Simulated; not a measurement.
Entries from a set of simulations; values are calculated unless marked as measured.

```cif
data_w2co2
_symmetry_space_group_name_H-M 'P 1'
_symmetry_Int_Tables_number 1
_cell_length_a 3.1126
_cell_length_b 3.1126
_cell_length_c 32.6000
_cell_angle_alpha 90.000
_cell_angle_beta 90.000
_cell_angle_gamma 120.000
_cell_volume 273.52
loop_
_atom_site_label
_atom_site_type_symbol
_atom_site_fract_x
_atom_site_fract_y
_atom_site_fract_z
_atom_site_occupancy
C1 C 0.00000 0.00000 0.30675 1
W2 W 0.33333 0.66667 0.34063 1
W3 W 0.66667 0.33333 0.27287 1
O4 O 0.66667 0.33333 0.37540 1
O5 O 0.33333 0.66667 0.23810 1
_calc_subject 'W2CO2 monolayer: phonons and vibrational spectra'
_calc_method 'DFT PBE, scalar-relativistic, plane waves, PAW'
_calc_program 'unnamed code'
_calc_settings_of_one_run 'cutoff 420 eV, 20×20×1 k-mesh, 4×4×1 q-mesh, Methfessel-Paxton occupations, smearing width 0.15 eV'
_calc_cost '2 runs, 17 min in all on 8 threads of Arm Neoverse V2, shared host (the runs of this entry)'
_calc_notes 'Values taken over the cell’s volume include its vacuum. The program’s warnings: symmetry narrowed by fft grid and vibrations at or below zero. With no gap, or one that is small against the smearing, the frequencies hang on the k mesh and the smearing, most of all near Kohn anomalies. In a sheet or slab the interpolated bending branch near Γ is rough, since the rotational sum rule isn’t imposed. Spin-orbit coupling is left out, which can matter for the heavy elements here. The starting cell was built on a prototype and not taken from a measurement. These are harmonic frequencies at zero temperature: anharmonic shifts, linewidths and thermal expansion are left out.'
_calc_space_group_within_0p01_a 'P-3m1'
_calc_area_per_atom '1.68 Å²'
_calc_electronic_character 'no gap on this mesh'
_calc_highest_optical_mode_at_the_zone_centre_no_lo_to_term '777 cm⁻¹'
_calc_lowest_optical_zone_centre_mode '119 cm⁻¹'
_calc_lowest_mode_on_the_q_mesh_acoustic_modes_at_gamma_apart '-132 cm⁻¹'
_calc_highest_frequency_on_the_path_or_at_a_solved_wavevector '788 cm⁻¹'
_calc_imaginary_modes_on_the_4x4x1_q_mesh 'yes'
```

[Logs are printed without paths, hosts, clocks, repeated set-up lines and the standing remarks that a program may print on its own settings, such as how far it seeks lower states.]

[Hosts, paths, dates, database ids (printed as entryN), source tags and the programs' standing remarks are cut or masked in the printed files.]
